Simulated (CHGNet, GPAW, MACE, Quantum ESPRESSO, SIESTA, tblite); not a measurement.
**Running random wurtzite alloy of AlN and GaN (72 atoms) with tblite**

Wanted: tblite inputs and outputs for random wurtzite alloy of AlN and GaN (72 atoms), checked against a plane-wave reference.

Calculated with tblite 0.8.0; the method is named at each step.

## Step 1: The structure

The cell holds 72 atoms: 27 Ga, 36 N and 9 Al. Cell: a = 9.509 Å, b = 9.509 Å, c = 10.268 Å, α = 90.0°, β = 90.0°, γ = 120.0°. It derives from AlN (wurtzite), repeated 3×3×2. Wurtzite AlN, 3 x 3 x 2 conventional cells, 27 of 36 Al sites given to Ga at random (x = 0.750), lattice by Vegard's rule (a = 3.17 Å, c = 5.134 Å); not relaxed, displaced by a Gaussian of 0.02 Å. Then every atom was moved at random, 0.05 Å r.m.s. a Cartesian component.

The yardstick, on the same geometry:

* method: Kohn-Sham DFT, PBE, SSSP efficiency 1.3.0 pseudopotentials, plane waves (Quantum ESPRESSO 7.5); sssp-pbe-1.3.0-efficiency, cutoffs 70/560 Ry, Γ point
* r.m.s. force component: 1.455 eV/Å
* longest force: 5.461 eV/Å
* pressure: 8.054 GPa
* gap (highest filled to lowest empty level): 2.236 eV
* time: 28 min on 1 thread of Intel Xeon Platinum 8488C (Sapphire Rapids), shared host
* CPU time: 28 min

## Step 2: GFN1-xTB

Method: GFN1-xTB tight binding, diagonalisation.

run.py reads:

```python
import numpy as np
from ase.io import read
from tblite.ase import TBLite

atoms = read("structure.xyz")
atoms.calc = TBLite(method="GFN1-xTB", electronic_temperature=580, accuracy=1.0, max_iterations=250, mixer_damping=0.4, verbosity=1)
energy = atoms.get_potential_energy()
forces = atoms.get_forces()
print(f"energy {energy:.6f} eV")
print("forces (eV/A)")
for i, (a, f) in enumerate(zip(atoms, forces)):
    print(f"{i:4d} {a.symbol:2s} {f[0]:10.5f} {f[1]:10.5f} {f[2]:10.5f}")
stress = -atoms.get_stress(voigt=False) * 160.21766
print("stress (GPa, compression positive)")
for row in stress:
    print(" ".join(f"{x:10.4f}" for x in row))
print("charges (e)")
print(np.array2string(atoms.get_charges(), precision=4, suppress_small=True, max_line_width=110, threshold=100000))
```

structure.xyz reads:

```xyz
72
Lattice="9.50940 0.00000 0.00000 -4.75470 8.23538 0.00000 0.00000 0.00000 10.26840" Properties=species:S:1:pos:R:3 pbc="T T T"
Ga -0.01612 0.09166 10.24335
N 0.00590 1.85741 0.66375
Al -0.05691 1.81911 2.58076
N 0.05729 0.01128 3.07097
Ga 0.02287 0.07815 5.14252
N -0.04717 1.75397 5.69742
Al -0.04313 1.86935 7.67481
N -4.72974 8.21487 8.22684
Ga 7.87255 2.70203 0.05843
N -1.64223 4.41589 0.61148
Ga -1.59306 4.62095 2.53547
N 7.93345 2.66587 3.13926
Ga -1.53410 2.80028 5.12681
N -1.50410 4.55120 5.74404
Al -1.63923 4.53061 7.68538
N 7.91634 2.74856 8.26011
Ga 6.29479 5.45734 10.26778
N -3.24366 7.38434 0.60594
Al -3.27780 7.41316 2.64298
N 6.32232 5.40406 3.21257
Ga 6.32232 5.40439 5.22487
N -3.23248 7.21576 5.86973
Ga -3.17029 7.32759 7.75839
N -3.11390 5.59075 8.33548
Al 3.25768 0.00568 10.24437
N 3.21860 1.86523 0.58571
Al 3.12859 1.92477 2.55909
N -1.64494 8.20623 3.22613
Ga -1.63994 8.22640 5.16716
N 3.24085 1.84135 5.78706
Ga 3.18484 1.86194 7.61196
N 3.14390 0.01334 8.35550
Ga 1.66167 2.80349 0.14283
N 1.56548 4.51933 0.71252
Al 1.59316 4.55095 2.57644
N 1.59753 2.79715 3.18094
Ga 1.46140 2.70252 5.18226
N 1.60172 4.54173 5.73511
Ga 1.51062 4.52279 7.76096
N 1.60386 2.77219 8.28044
Ga -0.02563 5.48237 10.24858
N -0.02354 7.34044 0.77629
Ga -0.11078 7.35568 2.57511
N 0.02116 5.51746 3.21853
Al 0.00266 5.49777 5.15433
N 0.00347 7.36927 5.84724
Ga 0.08059 7.25578 7.67070
N 0.11278 5.60368 8.33034
Ga 1.66491 8.22286 0.06603
N 6.36545 1.91613 0.53077
Ga 6.31771 1.81878 2.56772
N 1.62535 8.07990 3.18033
Ga 6.38865 0.08557 5.12280
N 6.29998 1.90978 5.71231
Ga 6.37505 1.70283 7.77944
N 6.32846 0.01573 8.34462
[... 12 atom lines left out ...]
Ga 3.28478 5.51976 5.20043
N 3.17771 7.35279 5.69639
Ga 3.14053 7.25282 7.64934
N 3.11110 5.45495 8.32182
```

Started as:

```bash
$ OMP_NUM_THREADS=1 python run.py > output.txt
```

Output:

```text
------------------------------------------------------------
  cycle        total energy    energy error   density error
------------------------------------------------------------
      1     -134.5384908529  -1.3477927E+02   9.9326333E-01
      2     -103.2837052734   3.1254786E+01   1.1241349E+00
      3     -154.4050753771  -5.1121370E+01   4.7907173E-01
      4     -154.5305896859  -1.2551431E-01   3.0757245E-01
      5     -157.2226679146  -2.6920782E+00   2.2017163E-01
      6     -161.8780738637  -4.6554059E+00   7.6779573E-02
      7     -162.0576920100  -1.7961815E-01   4.0754840E-02
      8     -162.0713463221  -1.3654312E-02   2.7155873E-02
      9     -162.0844328485  -1.3086526E-02   1.4349729E-02
     10     -162.0891889887  -4.7561402E-03   9.6304344E-03
     11     -162.0907910163  -1.6020276E-03   6.1734104E-03
     12     -162.0931347434  -2.3437271E-03   1.6372040E-03
     13     -162.0932820573  -1.4731391E-04   8.1682078E-04
     14     -162.0933157108  -3.3653425E-05   4.6436270E-04
     15     -162.0933225625  -6.8517250E-06   2.6444458E-04
     16     -162.0933229432  -3.8066864E-07   1.5907701E-04
     17     -162.0933236269  -6.8370451E-07   5.0938298E-05
     18     -162.0933237299  -1.0302557E-07   2.4524881E-05
     19     -162.0933237535  -2.3654991E-08   9.8958499E-06
------------------------------------------------------------
energy -4410.784005 eV
forces (eV/A)
   0 Ga    0.23500   -0.42139   -0.90829
   1 N     0.03095    0.53259    0.32447
   2 Al    1.39613    0.17653   -0.36776
   3 N    -3.03075    1.44736    2.10015
   4 Ga    0.43440   -3.08792   -1.91012
   5 N    -0.40934    1.89652    2.29446
   6 Al    0.67910   -0.45587   -0.06044
   7 N    -1.49515    1.18831    0.79533
   8 Ga    2.68346   -0.38819   -2.33683
   9 N     0.32858    2.69941    0.12741
  10 Ga    0.42269   -0.47412    0.51938
  11 N    -0.21506    0.83861    0.72296
  12 Ga   -0.87609   -0.75957   -1.01125
  13 N    -0.18725    0.90267    1.29087
  14 Al    0.58114    0.83770   -0.18119
  15 N     0.23260    0.03306    1.05178
  16 Ga    0.22711    0.96970    0.18223
  17 N     1.53314   -0.51325    0.94949
  18 Al    2.79912   -2.61128   -1.74636
  19 N    -0.66855    1.18991    0.18947
  20 Ga    1.49866    0.66627   -1.62469
  21 N     0.28529    0.92979   -0.84359
  22 Ga    0.62587    0.79390   -0.30315
  23 N    -0.29245   -2.53958    0.15886
[...]
64 Ga   -1.62532    1.11446   -0.01829
  65 N     1.38393   -1.62302   -0.47632
  66 Ga    3.95849   -2.25522   -0.34938
  67 N    -0.11691   -0.35168    0.26034
  68 Ga   -2.39632    0.05035   -1.97938
  69 N     0.08755    0.26334    0.82759
  70 Ga    0.45125    0.68936   -0.03904
  71 N     0.46229   -0.01694    0.13394
stress (GPa, compression positive)
   20.6595    -1.8971    -0.8789
   -1.8971    20.9762    -0.1867
   -0.8789    -0.1867    20.8303
charges (e)
[ 0.4223 -0.4137  0.4245 -0.4212  0.4134 -0.3889  0.3782 -0.421   0.4253 -0.3934  0.4195 -0.4275  0.4225
 -0.3981  0.3733 -0.414   0.4005 -0.4275  0.4207 -0.4335  0.4234 -0.4134  0.4381 -0.409   0.3879 -0.4046
  0.4071 -0.4176  0.4016 -0.4008  0.419  -0.4266  0.4332 -0.4035  0.429  -0.4256  0.419  -0.4262  0.4153
 -0.424   0.3916 -0.4016  0.4313 -0.4211  0.3947 -0.4151  0.4207 -0.4007  0.398  -0.4075  0.4052 -0.4093
  0.4023 -0.4227  0.408  -0.3999  0.419  -0.4022  0.4074 -0.407   0.421  -0.393   0.3908 -0.4123  0.4041
 -0.4013  0.4449 -0.4363  0.4233 -0.3999  0.3907 -0.4067]
```

Banners, paths, timers and routine set-up lines are dropped from the logs unmarked, and long logs keep their key lines alone; longer cuts are marked.

Against the reference:

| Property | Result |
| --- | --- |
| r.m.s. force component | 1.22 eV/Å |
| r.m.s. difference of force components | 377.6 meV/Å |
| longest difference of force vectors | 1109 meV/Å |
| force difference over r.m.s. force | 25.95 % |
| slope of forces against the reference's | 0.8178 |
| correlation of force components | 0.9754 |
| pressure | 20.82 GPa |
| pressure difference | 12.77 GPa |

Length of the force difference by element (eV/Å):

```csv
element,atoms,mean,most
Al,9,0.67,0.96
Ga,27,0.54,1.1
N,36,0.62,1.1
```

A closer look about Ga63, picked at random: 9 atoms, nearest first, numbered in the order of the input, with positions taken from that point.

```
atom      x      y      z  distance (Å)  bonds  Mulliken charge (e)     Fx     Fy  Fz (eV/Å)
Ga63   0.00   0.00   0.00          0.00      4                 0.39   0.71   1.01      -0.07
 N64  -0.01  -1.78   0.62          1.88      4                -0.41   1.05  -0.45       0.58
 N72  -1.61   0.94   0.63          1.97      4                -0.41   0.46  -0.02       0.13
 N62   0.03   0.10  -1.97          1.97      4                -0.39   0.16  -2.19       1.37
 N24   1.67   1.07   0.64          2.09      4                -0.41  -0.29  -2.54       0.16
Ga69  -1.44   1.00  -2.50          3.05      4                 0.42  -2.40   0.05      -1.98
Ga31  -1.54  -2.66  -0.08          3.07      4                 0.42  -0.55  -0.72       1.66
Ga21   1.60   0.89  -2.47          3.07      4                 0.42   1.50   0.67      -1.62
Ga65  -1.54   0.96   2.55          3.13      4                 0.40  -1.63   1.11      -0.02
```

Atoms are counted from 1 here, from 0 in the log.

Forces lie 26 % from the reference's.

## Step 3: Results

| Item | Value |
| --- | --- |
| force difference from the reference | tblite GFN1-xTB, 26 % |

What this shows: Tight binding differs by 26 % (tblite GFN1-xTB); it is another model, with fitted parameters of its own, and the xTB methods hold dispersion. Its pressure misses by +12.8 GPa. Periodic xTB results under one method name differ between programs and library versions. The reference's pressure holds the uncorrected Pulay stress of its 70 Ry basis, so small pressure differences, and their order, may be the reference's own error. The reference's stress is far from hydrostatic: its diagonal is 9.3, 9.6, 5.2 GPa, compression counted positive. The host structure and its lattice constant were typed by rule, without a check against the phase diagram. The reference's pressure of 8.1 GPa belongs to a cell and atoms that aren't relaxed at this level. The electronic-structure runs sample only Γ, in a cell whose shortest periodic width is 8 Å.

[Also dropped from logs without a mark: logging warnings of Python, and SIESTA's first energy breakdown and zero terms.]

[Logs are printed without paths, hosts, clocks, repeated set-up lines and the standing remarks that a program may print on its own settings, such as how far it seeks lower states.]

[Hosts, paths, dates, database ids (printed as entryN), source tags and the programs' standing remarks are cut or masked in the printed files.]
